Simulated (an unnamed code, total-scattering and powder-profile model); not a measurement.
# A powder scan of Ga3B

Simulated profile: kinematic lines, pseudo-Voigt shape with a Gaussian part from the instrument and a Lorentzian part 0.9λ/(D cos θ) + 4ε tan θ from the sample; no absorption or asymmetry.

Set-up: Cu Kα1+Kα2 X-rays, λ = 1.5406 Å (Kα1); 5° to 90° in steps of 0.02°; instrument width H² = U tan²θ + V tan θ + W with U = 0.0238, V = -0.00204, W = 0.0097 deg²; strongest peak 100000 counts, Poisson noise, background 1 % of it at low angle. The phase is pure Ga3B. A made-up structure: cell and coordinates come from a PBE relaxation of a made-up starting structure. Peaks picked from the smoothed scan:

| 2θ (°) | height | FWHM (°) |
| --- | --- | --- |
| 24.998 | 42.4 | 0.130 |
| 35.633 | 11.2 | 0.160 |
| 40.004 | 100.0 | 0.171 |
| 44.008 | 21.6 | 0.183 |
| 51.269 | 4.2 | 0.203 |
| 57.852 | 5.5 | 0.148 |
| 63.990 | 12.7 | 0.147 |
| 64.162 | 6.4 | 0.059 |
| 66.935 | 15.3 | 0.148 |
| 67.118 | 7.6 | 0.066 |
| 69.820 | 7.7 | 0.151 |
| 70.017 | 3.9 | 0.074 |
| 75.440 | 5.7 | 0.159 |
| 75.659 | 2.9 | 0.090 |
| 80.921 | 2.3 | 0.163 |
| 86.329 | 1.7 | 0.175 |
| 88.998 | 10.4 | 0.180 |
| 89.280 | 5.2 | 0.116 |

Picked widths are read at half the prominence, so those of peaks with close neighbours or at the end of the range are artefacts. Some picked peaks are Kα2 partners.

Q: What cell do the peaks give, and how far can it be trusted?

On cubic axes (1/d² = (h² + k² + l²)/a²) the peaks free of neighbours at other d are 24.998° = 110, 35.633° = 200, 40.004° = 210, 44.008° = 211, 51.269° = 220, 57.852° = 310, 63.990° = 222, 66.935° = 320, 69.820° = 321, 75.440° = 400, 80.921° = 411+330, 86.329° = 420, 88.998° = 421. Least squares on the picked positions gives a = 5.0361 Å, r.m.s. 0.0054° in 2θ. The other picked peaks are weak, overlap or lie at the end of the range, and are left out of the fit. Where Kα1 and Kα2 aren't resolved the maximum lies above the Kα1 position, which biases the cell low.

The simulation used a = 5.0364 Å in Pm-3n, with an ideal sample; 13 lines above 0.2 % of the strongest lie in the range and 18 maxima were picked. The fitted edges miss the true ones by up to 0.0003 Å.

In the true structure no condition holds for general hkl: the lattice is primitive. Further conditions: hhl: l=2n (conditions on zones mark glide planes, those on rows screw axes). Absences alone leave P-43n and Pm-3n; intensities must choose among them.

The run (unnamed code, cell relaxation, PBE, Ga3B, 8 atoms, k-mesh 6×6×6, cutoff 420 eV) took 9.4 s on 4 threads of Arm Neoverse V1, shared host.

[A formula made up here can match a known compound.]
